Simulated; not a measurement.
# Simulated STM of 1T-CoClI, 2 layers, AA, part 2 of 3

Wanted: filled- and empty-state images of 1T-CoClI, 2 layers, AA.

Plane-wave DFT, r2SCAN-D4, built-in PAW (the session's first sound run).

So far. Step 2 (Relaxation): The lattice constant a goes from 3.585 to 3.810 Å.

## 3. Band densities for the images (continued)

Band density in the ca plane at fractional y = 0.000, with atoms of Co within 0.2 Å of it.

Ten steps, logarithmic in the rise over the least value, from '0' (0.0 Å⁻³) to '9' (1.7 Å⁻³), each cell a mean:
```
00000000000000000000220000000000000048840000
00000000000000000000000000000000110134431000
00000000000000000000000000000001222111110000
00000000000000011100000000000012332210000000
00000000000000011100000000000012333210000000
00000000000000011100000000000012333210000000
00000000000000001000000000000001222110000000
00000000000000000000000000000001111112210000
00000000000000000000110000000000000146631000
00000000000000000000330000000000000049930000
```
Columns run along c (16.0 Å, from fractional 0.11 to 0.72 of the cell), rows up along a (3.8 Å). Atoms in or near the plane, at fractional coordinates: Co at (0.39, 0.00), Co at (0.63, 0.00).

Band density in the ca plane at fractional y = 0.000, with atoms of Co within 0.2 Å of it.

Ten steps, logarithmic in the rise over the least value, from '0' (0.0 Å⁻³) to '9' (4.7 Å⁻³), each cell a mean:
```
00000000000000000000000475100000000000015873
00000000000000000000000232100000000000013442
00000000000000000001100000000000000111101110
00000000000000000011110000000000001122110000
00000000000000000012211000000000001122210000
00000000000000000012211000000000001122210000
00000000000000000011110000000000000111110000
00000000000000000000000111000000000011011221
00000000000000000000000354100000000000014663
00000000000000000000000486100000000000006981
```
Columns run along c (16.0 Å, from fractional 0.05 to 0.66 of the cell), rows up along a (3.8 Å). Atoms in or near the plane, at fractional coordinates: Co at (0.39, 0.00), Co at (0.63, 0.00).

Over the biases and setpoints the corrugation runs from 0.13 to 0.90 Å.

## 4. Another functional: hamiltonian.xc = "rpbe"

This step: plane-wave DFT, RPBE, built-in PAW; Tersoff-Hamann images, but for the change named below.

The geometry is kept and the functional is RPBE; other changes against the main runs: but for the change named below files, cutoff 500 → 420 and no dispersion term, which doesn't act on the electrons.

input.yaml reads:

```yaml
crystal:
  lattice:
    - [3.8104968541, 0.0, 0.0]
    - [-1.905248427, 3.2999870767, 0.0]
    - [0.0, 0.0, 26.0768456913]
  atoms:
    - { symbol: I, position: [0.6666666667, 0.3333333333, 0.3259596694], spin: 0.17 }
    - { symbol: Co, position: [0.0, 0.0, 0.3896969245], spin: 2.54 }
    - { symbol: Cl, position: [0.3333333333, 0.6666666667, 0.4349824617], spin: 0.12 }
    - { symbol: I, position: [0.6666666667, 0.3333333333, 0.5648431412], spin: -0.17 }
    - { symbol: Co, position: [0.0, 0.0, 0.6285468759], spin: -2.54 }
    - { symbol: Cl, position: [0.3333333333, 0.6666666667, 0.6740403306], spin: -0.12 }
magnetization:
  spin_polarized: true
kpoints:
  mp_grid: { grid: [18, 18, 1] }
hamiltonian:
  xc: rpbe
scf:
  occupations: { method: fermi_dirac, width: 0.05 }
  convergence: { dr2_threshold: 1.0e-09 }
  n_extra_bands: 13
efield:
  axis: 3
  dipole_correction: true
  ramp_position: 0.97
  ramp_width: 0.06
output:
  band_densities: [{ e_range: [-1.5, 0] }, { e_range: [0, 1.5] }]
  write_potential: true
  write_density: true
  volumetric_format: npy
```

Run with:

```console
$ dft run input.yaml --threads 4 --pin off --max-ram 12288MiB --backend cpu --events-out ev --progress --plain --runs-dir out
```

Run time: 74 s. Hardware: 4 threads of Arm Neoverse V1, shared host; peak memory 1.7 GiB.

Numbers from this step:

```
energy at zero smearing        : -27474.2259 eV
total moment                   : -0.01413 μB
site moments                   : 0.1906, 2.411, 0.1377, -0.1850, -2.425, -0.1452 μB
work function, upper face      : 5.767 eV
work function, lower face      : 5.102 eV
dipole along the normal        : -0.04620 e·Å
decay constant at -1.5 V       : 1.476 Å⁻¹
decay constant at +1.5 V       : 1.238 Å⁻¹
step between the vacuum levels : 0.6647 eV
```

Tip height over the top atom over a1 and a2. Constant current at the density 7.194e-05 e/Å^3, sample bias -1.5 V.

Values in Å, 12 rows by 16 columns, each cell a mean:
```
2.23 2.29 2.37 2.45 2.52 2.57 2.60 2.62 2.61 2.59 2.55 2.49 2.42 2.33 2.26 2.21
2.31 2.40 2.48 2.57 2.62 2.66 2.69 2.69 2.67 2.64 2.58 2.51 2.42 2.33 2.26 2.25
2.41 2.50 2.58 2.65 2.70 2.73 2.74 2.73 2.70 2.65 2.58 2.50 2.40 2.31 2.28 2.31
2.49 2.58 2.65 2.71 2.74 2.76 2.75 2.73 2.69 2.63 2.54 2.45 2.35 2.29 2.31 2.38
2.54 2.62 2.68 2.73 2.75 2.75 2.73 2.70 2.64 2.56 2.47 2.37 2.29 2.28 2.34 2.44
2.56 2.63 2.68 2.71 2.72 2.71 2.68 2.63 2.56 2.47 2.36 2.27 2.23 2.28 2.37 2.47
2.55 2.61 2.65 2.66 2.66 2.64 2.59 2.52 2.44 2.34 2.24 2.18 2.19 2.28 2.38 2.47
2.51 2.55 2.58 2.58 2.56 2.53 2.47 2.39 2.31 2.22 2.15 2.14 2.19 2.28 2.37 2.44
2.44 2.46 2.47 2.46 2.44 2.39 2.34 2.27 2.22 2.17 2.15 2.17 2.21 2.27 2.34 2.39
2.35 2.35 2.35 2.34 2.32 2.30 2.28 2.27 2.26 2.25 2.25 2.25 2.26 2.28 2.30 2.32
2.25 2.25 2.26 2.27 2.30 2.32 2.35 2.37 2.38 2.39 2.37 2.35 2.33 2.30 2.27 2.26
2.20 2.22 2.26 2.32 2.38 2.44 2.48 2.50 2.51 2.50 2.48 2.44 2.38 2.32 2.26 2.22
```
Columns: a1 from 0 to 0.963; rows upwards: a2 from 0 to 0.963.

Tip height over the top atom over a1 and a2. Constant current at the density 5.159e-05 e/Å^3, sample bias -1.5 V, tip polarisation 0.4 along the up spin.

Ten even steps from '0' (2.13 Å) to '9' (2.76 Å):
```
112234456667777766654432211
122345566777777776655432211
223455677888888877655432211
234566778888888877665432222
345567888999998887655432222
445678889999998887654432223
456778899999998877654322223
566788999999998876654322234
567889999999998876543222234
667889999999988766543222345
677889999999887765432222345
677889999998877654322122345
677889999988776543221122345
677888888887765433211123345
677888888877654432100123445
667778877766543321000123345
666777776665433210000123345
566666666554322100000122345
555565555443221000000122344
445555444332211000001122334
444444433222111111111122233
333333322222222222222222223
222222222222223333222222222
222222222233333433333222222
111122223344444444443322221
111122334455555555544332211
111223445566666666554432211
```
Columns: a1 from 0 to 0.963; rows upwards: a2 from 0 to 0.963.

Tip height over the top atom over a1 and a2. Constant current at the density 9.123e-05 e/Å^3, sample bias +1.5 V.

Values in Å, 12 rows by 16 columns, each cell a mean:
```
2.27 2.31 2.37 2.45 2.51 2.56 2.59 2.61 2.60 2.58 2.54 2.48 2.42 2.35 2.29 2.26
2.33 2.40 2.47 2.55 2.60 2.64 2.66 2.67 2.65 2.62 2.56 2.50 2.42 2.35 2.30 2.29
2.41 2.49 2.56 2.63 2.67 2.70 2.71 2.70 2.67 2.62 2.56 2.49 2.41 2.34 2.32 2.35
2.49 2.56 2.63 2.68 2.71 2.72 2.72 2.70 2.66 2.61 2.53 2.46 2.39 2.35 2.36 2.41
2.54 2.61 2.66 2.70 2.72 2.72 2.70 2.67 2.62 2.56 2.48 2.41 2.36 2.35 2.40 2.46
2.56 2.62 2.66 2.68 2.69 2.68 2.66 2.61 2.56 2.49 2.42 2.36 2.34 2.36 2.42 2.49
2.55 2.59 2.62 2.64 2.63 2.62 2.58 2.53 2.47 2.41 2.35 2.32 2.32 2.37 2.43 2.49
2.51 2.54 2.56 2.56 2.55 2.52 2.49 2.44 2.39 2.34 2.30 2.30 2.32 2.37 2.42 2.47
2.44 2.46 2.46 2.46 2.44 2.42 2.39 2.36 2.33 2.31 2.30 2.31 2.33 2.36 2.39 2.42
2.36 2.36 2.36 2.36 2.36 2.35 2.35 2.35 2.36 2.36 2.35 2.35 2.35 2.35 2.35 2.36
2.29 2.29 2.30 2.31 2.34 2.37 2.40 2.42 2.43 2.44 2.42 2.40 2.38 2.34 2.32 2.30
2.25 2.26 2.30 2.35 2.40 2.45 2.49 2.52 2.52 2.52 2.49 2.45 2.40 2.34 2.30 2.26
```
Columns: a1 from 0 to 0.963; rows upwards: a2 from 0 to 0.963.

Tip height over the top atom over a1 and a2. Constant current at the density 1.273e-04 e/Å^3, sample bias +1.5 V, tip polarisation 0.4 along the up spin.

Ten even steps from '_' (2.24 Å) to '@' (2.73 Å):
```
______..::--====++********##********++====--::..______
____..::--====++****############****++====--::..______
__..::--==++++**####%%%%%%%%%%####**++++==--::..______
..::--==++****##%%%%%%%%%%%%%%%%##****++==--::....__..
::--==++****##%%%%%%@@@@@@%%%%%%##****++==--::........
--====++**##%%%%@@@@@@@@@@@@%%%%##**++====--::......::
--==++**##%%%%@@@@@@@@@@@@@@%%%%##**++==--::::....::::
==++**##%%%%@@@@@@@@@@@@@@@@%%%%##**++==--::::..::::--
++****##%%%%@@@@@@@@@@@@@@%%%%##****++==--::::::::--==
++**##%%%%@@@@@@@@@@@@@@@@%%%%##**++==--::::::::::--==
++**##%%%%@@@@@@@@@@@@@@%%%%##**++++==--::::::::--==++
****##%%%%@@@@@@@@@@@@%%%%##****++==--::::::::::--==++
**####%%%%%%@@@@@@%%%%%%####**++==--::::....::::--==++
****##%%%%%%%%%%%%%%%%##****++==----::......::----==++
****####%%%%%%%%%%####****++==----::........::----==++
++****############****++++==----::..........::----==++
++******************++++==----::............::----==++
++++++++****++++++++====--::::......__......::::--====
======++++++========----::::................::::----==
--============------::::::..................::::::----
--------------::::::::::::................::::::::::::
::::::::::::::::::::::::::::::::::::::::::::::::::::::
..................::::::::::--------::::::::::........
________........::::::------------------::::::........
__________....::::----================----::::....____
________....::::--====++++++++++++++====--::::....____
________..::----==++++++********++++++==----::..______
```
Columns: a1 from 0 to 0.963; rows upwards: a2 from 0 to 0.963.

Site moment by atom:

```csv
atom,site moment (μB)
I1,0.19
Co2,2.41
Cl3,0.14
I4,-0.19
Co5,-2.43
Cl6,-0.15
```

The work function of the upper face is 5.77 eV.

## 5. Another functional: hamiltonian.xc = "lda"

This step: plane-wave DFT, LDA, built-in PAW; Tersoff-Hamann images, but for the change named below.

The geometry is kept and the functional is LDA; other changes against the main runs: but for the change named below files, cutoff 500 → 420 and no dispersion term, which doesn't act on the electrons.

Changes to input.yaml since step 4:

```diff
@@ -17,3 +17,3 @@
 hamiltonian:
-  xc: rpbe
+  xc: lda
 scf:
```

Run time: 3.1 min. Hardware: 4 threads; peak memory 2.7 GiB; 12 min of CPU time.

Numbers from this step:

| Property | Result |
| --- | --- |
| energy at zero smearing | -26925.6624 eV |
| total moment | -0.02251 μB |
| site moments | 0.1870, 2.265, 0.1548, -0.1847, -2.278, -0.1664 μB |
| work function, upper face | 6.259 eV |
| work function, lower face | 5.413 eV |
| dipole along the normal | -0.05878 e·Å |
| decay constant at -1.5 V | 1.480 Å⁻¹ |
| decay constant at +1.5 V | 1.321 Å⁻¹ |
| step between the vacuum levels | 0.8459 eV |

Tip height over the top atom over a1 and a2. Constant current at the density 1.198e-04 e/Å^3, sample bias -1.5 V.

Ten even steps from '0' (2.18 Å) to '9' (2.76 Å):
```
001223455666777666554322100
012234556777777776554322100
122345667788888776654322111
223456778888888877654322111
234567788999998877654321111
345677889999998877654321112
455678899999998876554321123
456788999999998876543221223
567789999999998776543222234
567889999999988765432212234
567889999999887655432112345
677889999998877654321112345
677889999988776543211112345
677888888887765432110112345
667788888776654321100112345
567777777765543211000112345
566677766655432110000112345
555666655544321100000112344
455555554433211000000112334
444444443322110000000112233
333333332221111111111112223
222222222211111111111112222
222221111222222222222221111
111111112223333333332221111
000111122334444444433221111
000111233445555555443321110
000122344555666655544322100
```
Columns: a1 from 0 to 0.963; rows upwards: a2 from 0 to 0.963.

Tip height over the top atom over a1 and a2. Constant current at the density 8.844e-05 e/Å^3, sample bias -1.5 V, tip polarisation 0.4 along the up spin.

Values in Å, 12 rows by 16 columns, each cell a mean:
```
2.26 2.31 2.37 2.45 2.51 2.56 2.60 2.61 2.61 2.58 2.54 2.48 2.42 2.34 2.28 2.25
2.32 2.40 2.48 2.56 2.62 2.66 2.68 2.68 2.67 2.63 2.57 2.50 2.42 2.34 2.29 2.28
2.40 2.49 2.57 2.65 2.69 2.72 2.73 2.72 2.69 2.64 2.57 2.49 2.40 2.32 2.29 2.32
2.48 2.57 2.64 2.70 2.74 2.75 2.75 2.73 2.68 2.62 2.53 2.44 2.36 2.30 2.31 2.38
2.54 2.61 2.68 2.72 2.74 2.75 2.73 2.69 2.63 2.56 2.46 2.37 2.30 2.29 2.34 2.43
2.56 2.62 2.67 2.71 2.72 2.71 2.67 2.62 2.55 2.46 2.36 2.28 2.25 2.29 2.37 2.46
2.55 2.60 2.64 2.66 2.65 2.63 2.58 2.52 2.44 2.34 2.26 2.21 2.22 2.29 2.38 2.46
2.51 2.55 2.57 2.57 2.56 2.52 2.46 2.39 2.31 2.23 2.18 2.17 2.21 2.29 2.37 2.44
2.43 2.46 2.47 2.46 2.43 2.39 2.34 2.28 2.23 2.20 2.18 2.19 2.23 2.28 2.34 2.39
2.35 2.36 2.36 2.35 2.33 2.31 2.29 2.27 2.27 2.27 2.27 2.27 2.27 2.29 2.31 2.33
2.28 2.28 2.28 2.29 2.31 2.33 2.35 2.37 2.38 2.38 2.37 2.35 2.33 2.30 2.29 2.28
2.25 2.26 2.29 2.33 2.38 2.43 2.47 2.50 2.51 2.50 2.47 2.43 2.38 2.33 2.28 2.26
```
Columns: a1 from 0 to 0.963; rows upwards: a2 from 0 to 0.963.

Tip height over the top atom over a1 and a2. Constant current at the density 7.818e-05 e/Å^3, sample bias +1.5 V.

Values in Å, 12 rows by 16 columns, each cell a mean:
```
2.21 2.27 2.35 2.44 2.51 2.56 2.59 2.61 2.61 2.58 2.54 2.48 2.40 2.31 2.24 2.20
2.30 2.38 2.46 2.55 2.60 2.64 2.67 2.67 2.65 2.62 2.56 2.49 2.41 2.32 2.26 2.25
2.40 2.48 2.56 2.63 2.67 2.70 2.71 2.70 2.67 2.63 2.56 2.48 2.40 2.32 2.29 2.32
2.49 2.56 2.63 2.68 2.71 2.73 2.73 2.70 2.67 2.61 2.53 2.46 2.38 2.33 2.34 2.40
2.54 2.61 2.66 2.70 2.72 2.72 2.71 2.68 2.63 2.56 2.48 2.41 2.35 2.35 2.39 2.46
2.57 2.62 2.66 2.69 2.69 2.69 2.66 2.62 2.56 2.49 2.42 2.36 2.34 2.36 2.42 2.49
2.56 2.60 2.63 2.64 2.64 2.62 2.58 2.53 2.48 2.41 2.35 2.32 2.32 2.37 2.43 2.50
2.51 2.54 2.56 2.56 2.55 2.52 2.49 2.44 2.39 2.34 2.30 2.30 2.32 2.37 2.42 2.47
2.43 2.45 2.45 2.45 2.43 2.41 2.38 2.36 2.33 2.31 2.31 2.31 2.33 2.35 2.38 2.41
2.34 2.34 2.34 2.34 2.34 2.34 2.34 2.35 2.36 2.36 2.36 2.35 2.34 2.34 2.33 2.33
2.24 2.24 2.25 2.28 2.32 2.36 2.39 2.42 2.44 2.44 2.42 2.40 2.37 2.32 2.29 2.26
2.18 2.20 2.25 2.32 2.39 2.45 2.49 2.52 2.53 2.52 2.49 2.45 2.39 2.32 2.25 2.20
```
Columns: a1 from 0 to 0.963; rows upwards: a2 from 0 to 0.963.

Tip height over the top atom over a1 and a2. Constant current at the density 1.089e-04 e/Å^3, sample bias +1.5 V, tip polarisation 0.4 along the up spin.

Values in Å, 12 rows by 16 columns, each cell a mean:
```
2.21 2.27 2.35 2.44 2.51 2.56 2.59 2.61 2.61 2.58 2.54 2.48 2.40 2.31 2.24 2.20
2.30 2.38 2.46 2.55 2.60 2.64 2.67 2.67 2.65 2.62 2.56 2.49 2.41 2.32 2.26 2.25
2.40 2.48 2.56 2.63 2.68 2.70 2.71 2.70 2.67 2.63 2.56 2.48 2.40 2.32 2.29 2.32
2.49 2.56 2.63 2.68 2.71 2.73 2.73 2.70 2.67 2.61 2.53 2.46 2.38 2.33 2.34 2.40
2.54 2.61 2.66 2.70 2.72 2.72 2.71 2.68 2.63 2.56 2.48 2.41 2.35 2.35 2.39 2.46
2.57 2.62 2.66 2.69 2.70 2.69 2.66 2.62 2.56 2.49 2.42 2.36 2.34 2.36 2.42 2.49
2.56 2.60 2.63 2.64 2.64 2.62 2.58 2.53 2.48 2.41 2.35 2.32 2.32 2.37 2.43 2.50
2.51 2.54 2.56 2.56 2.55 2.52 2.49 2.44 2.39 2.34 2.30 2.30 2.32 2.37 2.42 2.47
2.43 2.45 2.45 2.45 2.43 2.41 2.38 2.36 2.33 2.31 2.31 2.31 2.33 2.35 2.38 2.41
2.34 2.34 2.34 2.34 2.34 2.34 2.34 2.35 2.36 2.36 2.36 2.35 2.34 2.34 2.33 2.33
2.24 2.24 2.25 2.28 2.32 2.36 2.39 2.42 2.44 2.44 2.42 2.40 2.37 2.32 2.29 2.26
2.18 2.20 2.25 2.32 2.39 2.45 2.49 2.52 2.53 2.52 2.49 2.45 2.39 2.32 2.25 2.20
```
Columns: a1 from 0 to 0.963; rows upwards: a2 from 0 to 0.963.

Site moment by atom:

```csv
atom,site moment (μB)
I1,0.19
Co2,2.26
Cl3,0.15
I4,-0.18
Co5,-2.28
Cl6,-0.17
```

The work function of the upper face is 6.26 eV.

## 6. The same run with other settings

This step: plane-wave DFT, r2SCAN-D4, built-in PAW; Tersoff-Hamann images.

A run with a changed input: it repeats the earlier run that gave the images with kpoints.mp_grid.grid from [18, 18, 1] to [5, 5, 1]; its output block differs too.

Changes to input.yaml since step 5:

```diff
@@ -15,5 +15,6 @@
 kpoints:
-  mp_grid: { grid: [18, 18, 1] }
+  mp_grid: { grid: [5, 5, 1] }
 hamiltonian:
-  xc: lda
+  xc: r2scan
+  dispersion: d4
 scf:
```

The job ended after 60 s (4 threads; peak memory 1.6 GiB).

```csv
quantity,this run,earlier run,difference
dipole along the normal (e·Å),-0.05828,-0.05887,6.0e-4
decay constant at -1.5 V (Å⁻¹),1.578,1.554,0.024
"corrugation at -1.5 V, setpoint from 2.5 Å (Å)",0.5940,0.6085,-0.015
"corrugation at -1.5 V, setpoint from 2.5 Å, polarised tip (Å)",0.5506,0.5586,-0.0080
decay constant at +1.5 V (Å⁻¹),1.299,1.302,-0.0031
"corrugation at +1.5 V, setpoint from 2.5 Å (Å)",0.5427,0.5455,-0.0028
```

What moves beyond 0.01 in its unit (for the dipole 0.5 % and 5e-5 e·Å, for corrugations under 0.1 Å a tenth of their size): decay constant at -1.5 V (+0.0242 Å⁻¹), dipole along the normal (+0.000598 e·Å) and corrugation at -1.5 V, setpoint from 2.5 Å (-0.0146 Å).

The change shows in the results, which are not taken further.

[end of part 2 of 3]

[Logs are printed without paths, hosts, clocks, repeated set-up lines and the standing remarks that a program may print on its own settings, such as how far it seeks lower states.]

[Hosts, paths, dates, database ids (printed as entryN), source tags and the programs' standing remarks are cut or masked in the printed files.]
